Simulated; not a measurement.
# Graphene on SnS2: bands of a van der Waals stack, part 2 of 4

On which sheet do the band edges of graphene on SnS2 lie? Spin–orbit coupling is left out of the bands unless a step names it.

DFT, PBEsol, plane-wave PAW, default files, scalar-relativistic.

So far, work function, upper face (eV): step 2 (relaxing the atoms) 4.32.

## 3. Effective bands

The supercell folds the bands of 9 small cells together. Projecting each state on the small cell's wave vectors undoes that and gives the initial-state part of what angle-resolved photoemission maps, without matrix elements.

Input file input.yaml:

```yaml
crystal:
  lattice:
    - [7.35984688, 0.0, 0.0]
    - [-3.67992344, 6.373814366, 0.0]
    - [0.0, 0.0, 20.272064295]
  atoms:
    - { symbol: C, position: [0.111089959, 0.222179918, 0.6533936185] }
    - { symbol: C, position: [0.1110712189, 0.5555356095, 0.6525802057] }
    - { symbol: C, position: [0.111089959, 0.888910041, 0.6533936185] }
    - { symbol: C, position: [0.4444389844, 0.2222194922, 0.653608439] }
    - { symbol: C, position: [0.4444643905, 0.5555356095, 0.6525802057] }
    - { symbol: C, position: [0.4444643905, 0.8889287811, 0.6525802057] }
    - { symbol: C, position: [0.7777805078, 0.2222194922, 0.653608439] }
    - { symbol: C, position: [0.7777805078, 0.5555610156, 0.653608439] }
    - { symbol: C, position: [0.777820082, 0.888910041, 0.6533936185] }
    - { symbol: C, position: [0.2222251754, 0.1111125877, 0.6536256507] }
    - { symbol: C, position: [0.2222019718, 0.4444039436, 0.652590949] }
    - { symbol: C, position: [0.2222019718, 0.7777980282, 0.652590949] }
    - { symbol: C, position: [0.5555759347, 0.1111518694, 0.653366894] }
    - { symbol: C, position: [0.5555759347, 0.4444240653, 0.653366894] }
    - { symbol: C, position: [0.5555960564, 0.7777980282, 0.652590949] }
    - { symbol: C, position: [0.8888874123, 0.1111125877, 0.6536256507] }
    - { symbol: C, position: [0.8888481306, 0.4444240653, 0.653366894] }
    - { symbol: C, position: [0.8888874123, 0.7777748246, 0.6536256507] }
    - { symbol: S, position: [0.3337579793, 0.1668789896, 0.4916579498] }
    - { symbol: S, position: [0.3333333333, 0.6666666667, 0.4916427281] }
    - { symbol: S, position: [0.8331210104, 0.1668789896, 0.4916579498] }
    - { symbol: S, position: [0.8331210104, 0.6662420207, 0.4916579498] }
    - { symbol: Sn, position: [0.1665506572, 0.3331013144, 0.419503492] }
    - { symbol: Sn, position: [0.1665506572, 0.8334493428, 0.419503492] }
    - { symbol: Sn, position: [0.6666666667, 0.3333333333, 0.4193891066] }
    - { symbol: Sn, position: [0.6668986856, 0.8334493428, 0.419503492] }
    - { symbol: S, position: [0.0, 0.0, 0.3476623268] }
    - { symbol: S, position: [0.0001471089, 0.5000735545, 0.3477988142] }
    - { symbol: S, position: [0.4999264455, -0.0001471089, 0.3477988142] }
    - { symbol: S, position: [0.4999264455, 0.5000735545, 0.3477988142] }
kpoints:
  mp_grid: { grid: [6, 6, 1] }
scf:
  occupations: { method: fermi_dirac, width: 0.05 }
  n_extra_bands: 24
hamiltonian:
  xc: pbesol
  pseudopotentials: { kind: paw }
output:
  forces: true
  write_potential: true
  volumetric_format: []
  efg: { contact_densities: true }
  dos:
    projected:
      site_lists:
        upper: [0, 1, 2, 3, 4, 5, 6, 7, 8, 9, 10, 11, 12, 13, 14, 15, 16, 17]
        lower: [18, 19, 20, 21, 22, 23, 24, 25, 26, 27, 28, 29]
    de: 0.05
    e_range: [-30, 12]
    method: { smearing: { sigma: 0.15, scheme: gaussian } }
  eigenstates:
    kpoints:
      - [0.0, 0.0, 0.0]
      - [-0.0625, -0.0625, 0.0]
      - [-0.125, -0.125, 0.0]
      - [-0.1875, -0.1875, 0.0]
      - [-0.25, -0.25, 0.0]
      - [-0.3125, -0.3125, 0.0]
      # [... 29 more points ...]
      - [0.125, -0.25, 0.0]
      - [0.0625, -0.125, 0.0]
    e_range: [-6.0, 4.0]
    unfold:
      supercell_matrix: [[3, 0, 0], [0, 3, 0], [0, 0, 1]]
      layers: { axis: 3, edges: [0.01245, 0.572639, 0.988926] }
efield:
  axis: 3
  dipole_correction: true
```

On the command line:

```console
dft run input.yaml --threads 4 --pin off --max-ram 20480MiB --backend cpu --events-out ev --progress --plain --runs-dir out
```

Numbers of over 12 decimals in the logs are rounded to 6 here.

What it wrote:

```text
[...]
Sn: output.efg is read without spin–orbit coupling, which moves field gradients at and beside such atoms by some per cent and up to a factor of two; PAW files take it under magnetization.noncollinear and magnetization.spin_orbit
[...]
Crystal: 30 atoms, lattice volume = 950.969 Å³
Basis set: ecut = 420 eV, 18583 PW (Γ), exchange–correlation on 100×100×288 points (8 copies of the dense FFT grid, shifted against one another)
Bands: 112, of which v1, the nominal top of the filled ones, is band 88 counted from 1 (87 counted from 0)
Symmetry: 6 space group operations
[...]
k-points: 7 of 36 (time reversal used)
[...]
SCF iter   1: F=—  HF=-35323.701759 eV  |F-HF|=—  |Δ(HF+E_count)|=         —  Δρ=3.68e-3  dr2=3.70e-1  ethr=1.77e-3  p=0.374 e·Å  D=7.12e-2 V/Å  ΔV_dip=-1.44 eV  dr2_dipole=1.12e-1  V_vac-E_F(+/−)=4.16/5.61 eV  ⟨swp⟩=8.0  Hψ=3660  notcnv=0  defer=41
[...]
SCF iter  11: F=-35323.594835 eV  HF=-35323.594835 eV  |F-HF|=1.51e-8  |Δ(HF+E_count)|=   2.87e-8  Δρ=1.07e-6  dr2=2.31e-8  ethr=5.68e-11  p=0.207 e·Å  D=3.94e-2 V/Å  ΔV_dip=-0.80 eV  dr2_dipole=6.72e-9  V_vac-E_F(+/−)=4.49/5.29 eV  ⟨swp⟩=46.4  Hψ=8616  notcnv=0
SCF 1 converged in 11 iterations: F = -35323.594835 eV  dr2 = 2.31e-8
[...]
NSCF: frozen V_eff on 37 k-points
efield: sawtooth ramp at fractional position 0.9506 (kept from the solve that this one continues, or follows in the run), width 0.1000; the density the first Hamiltonian is built on has a dipole p = 0.207 e·Å; the dipole correction subtracts the counter field D = 3.94e-2 V/Å, which shifts the + side's vacuum level by -0.80 eV against the − side's; the planar-averaged density in the ramp window peaks in size at 4.0e-7 e/Å³
[...]
SCF converged after 11 iterations
Free energy (F): -35323.594835 eV
[...]
Internal energy: -35323.583485 eV  (E = F + TS)
E sigma→0 (E₀):  -35323.589160 eV
Entropy (-TS):   -0.011350 eV (-0.378 meV/atom)
Fermi energy:    0.673425 eV
Dipole field:    D = 0.039467 V/Å  (p = 0.207416 e·Å, saw-weighted, corrected)
Work function:   Φ+ = 4.4893 eV   Φ− = 5.2894 eV
[...]
--- Forces (eV/Å), atoms counted from 1 ---
  atom   1  C      0.00000000    -0.00480025     0.02098992
  atom   2  C     -0.00061886    -0.00035730     0.03600304
  atom   3  C     -0.00415714     0.00240012     0.02098992
  atom   4  C      0.00310151     0.00179066     0.02719041
  atom   5  C      0.00061886    -0.00035730     0.03600304
  atom   6  C      0.00000000     0.00071460     0.03600304
  atom   7  C     -0.00310151     0.00179066     0.02719041
  atom   8  C      0.00000000    -0.00358132     0.02719041
  atom   9  C      0.00415714     0.00240012     0.02098992
  atom  10  C     -0.00303806    -0.00175403     0.02899695
  atom  11  C      0.00000000     0.00582803     0.02794724
  atom  12  C      0.00504722    -0.00291401     0.02794724
  atom  13  C      0.00000000    -0.00177602     0.02649695
  atom  14  C     -0.00153808     0.00088801     0.02649695
  atom  15  C     -0.00504722    -0.00291401     0.02794724
  atom  16  C      0.00303806    -0.00175403     0.02899695
  atom  17  C      0.00153808     0.00088801     0.02649695
  atom  18  C     -0.00000000     0.00350805     0.02899695
  atom  19  S     -0.01248121    -0.00720603    -0.03961865
  atom  20  S      0.00000000     0.00000000    -0.02355654
  atom  21  S      0.01248121    -0.00720603    -0.03961865
  atom  22  S     -0.00000000     0.01441206    -0.03961865
  atom  23  Sn    -0.00000000     0.02549384    -0.01736607
  atom  24  Sn     0.02207831    -0.01274692    -0.01736607
  atom  25  Sn    -0.00000000     0.00000000    -0.03348704
  atom  26  Sn    -0.02207831    -0.01274692    -0.01736607
  atom  27  S      0.00000000    -0.00000000    -0.05347927
  atom  28  S     -0.00422138    -0.00243722    -0.07380297
  atom  29  S      0.00000000     0.00487443    -0.07380297
  atom  30  S      0.00422138    -0.00243722    -0.07380297
  max |Σ_I F_I| component: 1.24e-5 eV/Å
--- PAW observables at the nuclei: V_zz in 10²¹ V/m², potentials from the cell's mean, atoms counted from 1 ---
  atom   1  C  V_zz =    +2.496284   η = 0.0051   by run symmetry: allowed
            electrostatic potential = -406.891590 V   contact ρ = 859.952527 e/Å³
  atom   2  C  V_zz =    +2.525538   η = 0.0042   by run symmetry: allowed
            electrostatic potential = -406.878362 V   contact ρ = 859.963456 e/Å³
  atom   3  C  V_zz =    +2.496284   η = 0.0051   by run symmetry: allowed
            electrostatic potential = -406.891590 V   contact ρ = 859.952527 e/Å³
  atom   4  C  V_zz =    +2.512574   η = 0.0009   by run symmetry: allowed
            electrostatic potential = -406.893072 V   contact ρ = 859.967301 e/Å³
  atom   5  C  V_zz =    +2.525538   η = 0.0042   by run symmetry: allowed
            electrostatic potential = -406.878362 V   contact ρ = 859.963456 e/Å³
  atom   6  C  V_zz =    +2.525538   η = 0.0042   by run symmetry: allowed
            electrostatic potential = -406.878362 V   contact ρ = 859.963456 e/Å³
  atom   7  C  V_zz =    +2.512574   η = 0.0009   by run symmetry: allowed
            electrostatic potential = -406.893072 V   contact ρ = 859.967301 e/Å³
  atom   8  C  V_zz =    +2.512574   η = 0.0009   by run symmetry: allowed
            electrostatic potential = -406.893072 V   contact ρ = 859.967301 e/Å³
  atom   9  C  V_zz =    +2.496284   η = 0.0051   by run symmetry: allowed
            electrostatic potential = -406.891590 V   contact ρ = 859.952527 e/Å³
  atom  10  C  V_zz =    +2.508401   η = 0.0010   by run symmetry: allowed
            electrostatic potential = -406.893871 V   contact ρ = 859.966183 e/Å³
  atom  11  C  V_zz =    +2.532252   η = 0.0032   by run symmetry: allowed
            electrostatic potential = -406.876297 V   contact ρ = 859.965118 e/Å³
  atom  12  C  V_zz =    +2.532252   η = 0.0032   by run symmetry: allowed
            electrostatic potential = -406.876297 V   contact ρ = 859.965118 e/Å³
  atom  13  C  V_zz =    +2.493205   η = 0.0042   by run symmetry: allowed
            electrostatic potential = -406.892907 V   contact ρ = 859.951789 e/Å³
  atom  14  C  V_zz =    +2.493205   η = 0.0042   by run symmetry: allowed
            electrostatic potential = -406.892907 V   contact ρ = 859.951789 e/Å³
  atom  15  C  V_zz =    +2.532252   η = 0.0032   by run symmetry: allowed
            electrostatic potential = -406.876297 V   contact ρ = 859.965118 e/Å³
  atom  16  C  V_zz =    +2.508401   η = 0.0010   by run symmetry: allowed
            electrostatic potential = -406.893871 V   contact ρ = 859.966183 e/Å³
  atom  17  C  V_zz =    +2.493205   η = 0.0042   by run symmetry: allowed
            electrostatic potential = -406.892907 V   contact ρ = 859.951789 e/Å³
  atom  18  C  V_zz =    +2.508401   η = 0.0010   by run symmetry: allowed
            electrostatic potential = -406.893871 V   contact ρ = 859.966183 e/Å³
  atom  19  S  V_zz =    -5.455249   η = 0.0131   by run symmetry: allowed
            electrostatic potential = -1625.736045 V   contact ρ = 19704.421991 e/Å³
  atom  20  S  V_zz =    -5.593345   η = 0.0000   by run symmetry: allowed
            electrostatic potential = -1625.738106 V   contact ρ = 19704.391600 e/Å³
  atom  21  S  V_zz =    -5.455249   η = 0.0131   by run symmetry: allowed
            electrostatic potential = -1625.736045 V   contact ρ = 19704.421991 e/Å³
  atom  22  S  V_zz =    -5.455249   η = 0.0131   by run symmetry: allowed
            electrostatic potential = -1625.736045 V   contact ρ = 19704.421991 e/Å³
  atom  23  Sn V_zz =    +0.921897   η = 0.0185   by run symmetry: allowed
            electrostatic potential = -8161.214706 V   contact ρ = 1234526.451370 e/Å³
  atom  24  Sn V_zz =    +0.921897   η = 0.0185   by run symmetry: allowed
            electrostatic potential = -8161.214706 V   contact ρ = 1234526.451363 e/Å³
  atom  25  Sn V_zz =    +0.923329   η = 0.0000   by run symmetry: allowed
            electrostatic potential = -8161.216536 V   contact ρ = 1234526.067143 e/Å³
  atom  26  Sn V_zz =    +0.921897   η = 0.0185   by run symmetry: allowed
            electrostatic potential = -8161.214706 V   contact ρ = 1234526.451363 e/Å³
  atom  27  S  V_zz =    -5.615943   η = 0.0000   by run symmetry: allowed
            electrostatic potential = -1625.729542 V   contact ρ = 19704.529989 e/Å³
  atom  28  S  V_zz =    -5.674066   η = 0.0039   by run symmetry: allowed
            electrostatic potential = -1625.741151 V   contact ρ = 19704.500635 e/Å³
  atom  29  S  V_zz =    -5.674066   η = 0.0039   by run symmetry: allowed
            electrostatic potential = -1625.741151 V   contact ρ = 19704.500635 e/Å³
  atom  30  S  V_zz =    -5.674066   η = 0.0039   by run symmetry: allowed
            electrostatic potential = -1625.741151 V   contact ρ = 19704.500635 e/Å³
--- Band table (eV; the first three rows and the last of 7) ---
  k-point 0: bands = [... 84 lower, -1.0051, -1.0051, 0.6701, 0.6701, 0.6793, 0.8713, 0.8713, 0.8725, ... 20 higher]
  k-point 1: bands = [... 84 lower, -1.1131, -0.9255, -0.0331, -0.0303, 0.8057, 0.9826, 0.9867, 1.7498, ... 20 higher]
  k-point 2: bands = [... 84 lower, -1.0489, -0.8956, -0.8751, -0.8577, 1.1710, 1.5761, 1.5778, 2.0199, ... 20 higher]
  k-point 6: bands = [... 84 lower, -1.2630, -1.1286, -1.0773, -1.0157, 1.8523, 1.9331, 1.9776, 2.0098, ... 20 higher]
```

Wall time 4.1 min (4 threads of Arm Neoverse V1, shared host); peak memory 4.2 GiB; 16 min of CPU time.

Numbers from this step:

```
free energy                                    : -35323.5948 eV
energy at zero smearing                        : -35323.5892 eV
smearing term TS                               : 0.01135 eV
Fermi energy                                   : 0.6734 eV
zero of energy                                 : Fermi level
share of occupied states in no projected shell : 0.0055 of the occupied states in the window
DOS at the Fermi level                         : 1.408 states/eV/cell
work function, upper face                      : 4.490 eV
work function, lower face                      : 5.289 eV
```

A(k,E), total over k along the path and E. Zero: Fermi level.

Ten even steps from '0' (0.01 eV⁻¹) to '9' (3.19 eV⁻¹), each cell a mean:
```
441200100000000111111200000034
100300000000001000000210000001
002000000000000000000010000000
002000000000100000000034431000
021000000000000000000001235300
010322111100000010000013332330
232100000000100000000011000242
821000000000000000000100000028
510000000000000000011000000025
130000000000000000000000000031
021000000000000000000000000220
011000000000000000000000003300
766322222211000011233112255467
235443111233344322234336655532
000411211102531101001342221000
000111100029895110000332321000
111130000073116422223532001211
753122000650003631102120001467
022312015400000242004011134210
002124323300000334240005530000
000232435200000012630020001000
000001451000000041352210000000
```
Columns: k along the path (Å⁻¹) from 0 to 4.04; rows upwards: E (eV) from -5.7 to 3.44.

A(k,E), top over k along the path and E. Zero: Fermi level.

Values in eV⁻¹, 12 rows by 16 columns, each cell a mean:
```
0.01 0.42 0.08 0.00 0.00 0.01 0.03 0.02 0.03 0.02 0.01 0.40 0.03 0.02 0.01 0.01
0.02 0.49 0.01 0.00 0.00 0.00 0.01 0.00 0.00 0.00 0.00 0.36 0.52 0.21 0.05 0.01
0.24 0.29 0.01 0.00 0.00 0.01 0.01 0.01 0.00 0.00 0.00 0.03 0.63 0.96 0.95 0.12
0.57 0.03 0.00 0.00 0.00 0.00 0.02 0.01 0.00 0.00 0.00 0.01 0.06 0.06 0.23 0.69
1.04 0.02 0.00 0.00 0.00 0.00 0.01 0.01 0.00 0.00 0.01 0.01 0.01 0.02 0.04 1.18
0.50 0.17 0.00 0.00 0.00 0.01 0.01 0.01 0.01 0.00 0.00 0.01 0.02 0.03 0.38 0.45
0.11 0.43 0.02 0.01 0.02 0.02 0.03 0.02 0.01 0.01 0.01 0.03 0.12 0.49 0.77 0.04
0.02 0.45 0.08 0.02 0.02 0.06 0.28 0.15 0.04 0.02 0.02 0.19 1.03 0.69 0.08 0.02
0.01 0.18 0.40 0.01 0.02 0.88 2.14 1.93 0.26 0.02 0.04 0.64 0.08 0.05 0.01 0.01
0.01 0.02 0.52 0.03 0.18 1.15 0.10 0.43 1.16 0.10 0.29 0.36 0.01 0.01 0.01 0.01
0.00 0.01 0.19 0.37 0.84 0.44 0.02 0.04 0.62 0.91 0.61 0.05 0.01 0.01 0.00 0.00
0.00 0.00 0.05 0.84 0.85 0.03 0.01 0.01 0.47 0.59 1.18 0.08 0.00 0.00 0.00 0.00
```
Columns: k along the path (Å⁻¹) from 0 to 4.04; rows upwards: E (eV) from -5.7 to 3.44.

A(k,E), bottom over k along the path and E. Zero: Fermi level.

Ten even steps from '_' (0.01 eV⁻¹) to '@' (2.42 eV⁻¹), each cell a mean:
```
****::______..______..________..................______..==**
..__________________________..____________________________..
__________________________..________________________________
________________________..__________________________________
____________________________________________________________
______==--::........____________......______::--==--::______
____--..____________..__..__________________....______::____
..::..______________________________..____::__________..::..
--..____________________..____________....______________..--
____________________________________________________________
____________________________________________________________
____________________________________________________________
@@##==--::------::::..............::--====::......::--++%%@@
--==++==++==....::::========++==--::----++==::::::==****==--
______......::::....__................__..--::..::--..______
______........________________....________..::------..______
::::::..______..____::________..::------::------..__..::::::
@@**==..__________::______________..........::__..__::**%%@@
..::::--..____..--..__________..____________....::==++--::..
____::..::..::::..______________::____________****==..______
______------..::..________________..________::......::______
__________::::____________________....____::..______________
```
Columns: k along the path (Å⁻¹) from 0 to 4.04; rows upwards: E (eV) from -5.7 to 3.44.

Peaks of A(k,E) at the labelled points: for each region the eleven nearest the zero at most, each over 6 % of that point's highest, and the highest may be left out; weight and spread sum the levels within three half widths or 0.3 eV, so near peaks share levels. Peaks of the spectral function, the first 40 of 45 rows:

| point | weight on | E (eV) | A (1/eV) | weight near the peak | rms spread of levels (eV) |
| --- | --- | --- | --- | --- | --- |
| K | total | -3.86 | 4.943 | 1.248 | 0 |
| K | total | -3.46 | 0.979 | 0.195 | 0.001 |
| K | total | -1.82 | 4.708 | 1.574 | 0.088 |
| K | total | 0.2 | 8.183 | 2.507 | 0.081 |
| K | total | 3.14 | 3.76 | 0.954 | 0.001 |
| K | top | 0.2 | 7.791 | 1.965 | 0.013 |
| K | bottom | -3.86 | 4.935 | 1.246 | 0 |
| K | bottom | -3.46 | 0.966 | 0.193 | 0.001 |
| K | bottom | -1.82 | 4.666 | 1.563 | 0.088 |
| K | bottom | 0 | 2.088 | 0.541 | 0.04 |
| K | bottom | 3.14 | 3.751 | 0.953 | 0.001 |
| Γ | total | -2.82 | 7.958 | 1.999 | 0 |
| Γ | total | -2.3 | 2.617 | 0.618 | 0.035 |
| Γ | total | -1.98 | 0.643 | 0.134 | 0.073 |
| Γ | total | 0 | 0.735 | 0.181 | 0.023 |
| Γ | total | 0.82 | 1.014 | 0.25 | 0 |
| Γ | total | 2.1 | 1.042 | 0.259 | 0 |
| Γ | top | -2.82 | 7.892 | 1.998 | 0 |
| Γ | bottom | -3.44 | 0.336 | 0.081 | 0.001 |
| Γ | bottom | -2.3 | 2.327 | 0.592 | 0.036 |
| Γ | bottom | -1.98 | 0.563 | 0.134 | 0.073 |
| Γ | bottom | 0 | 0.726 | 0.181 | 0.023 |
| Γ | bottom | 0.82 | 0.921 | 0.228 | 0 |
| Γ | bottom | 2.1 | 1.03 | 0.259 | 0 |
| Γ | bottom | 3.14 | 0.215 | 0.052 | 0.001 |
| M | total | -5.52 | 0.249 | 0.052 | 0 |
| M | total | -4.6 | 3.925 | 1.016 | 0.026 |
| M | total | -3.24 | 3.021 | 0.752 | 0.009 |
| M | total | -2.3 | 3.184 | 0.955 | 0.094 |
| M | total | -1.98 | 2.053 | 0.599 | 0.089 |
| M | total | 0.98 | 2.189 | 0.719 | 0.087 |
| M | total | 1.88 | 3.825 | 0.954 | 0 |
| M | total | 3.3 | 0.635 | 0.157 | 0.005 |
| M | top | -2.3 | 2.721 | 0.678 | 0.02 |
| M | top | -1.98 | 1.377 | 0.307 | 0.011 |
| M | top | 1.88 | 3.709 | 0.932 | 0 |
| M | bottom | -5.52 | 0.247 | 0.052 | 0 |
| M | bottom | -4.6 | 3.913 | 1.014 | 0.026 |
| M | bottom | -3.24 | 2.964 | 0.744 | 0.009 |
| M | bottom | -2.58 | 0.312 | 0.166 | 0.126 |

[end of part 2 of 4]

[Logs are printed without paths, hosts, clocks, repeated set-up lines and the standing remarks that a program may print on its own settings, such as how far it seeks lower states.]

[Hosts, paths, dates, database ids (printed as entryN), source tags and the programs' standing remarks are cut or masked in the printed files.]

[Maps of the electrostatic potential energy from the program leave out the sawtooth potential of an applied field or a dipole correction, so their vacuum need not be flat; work functions include it.]
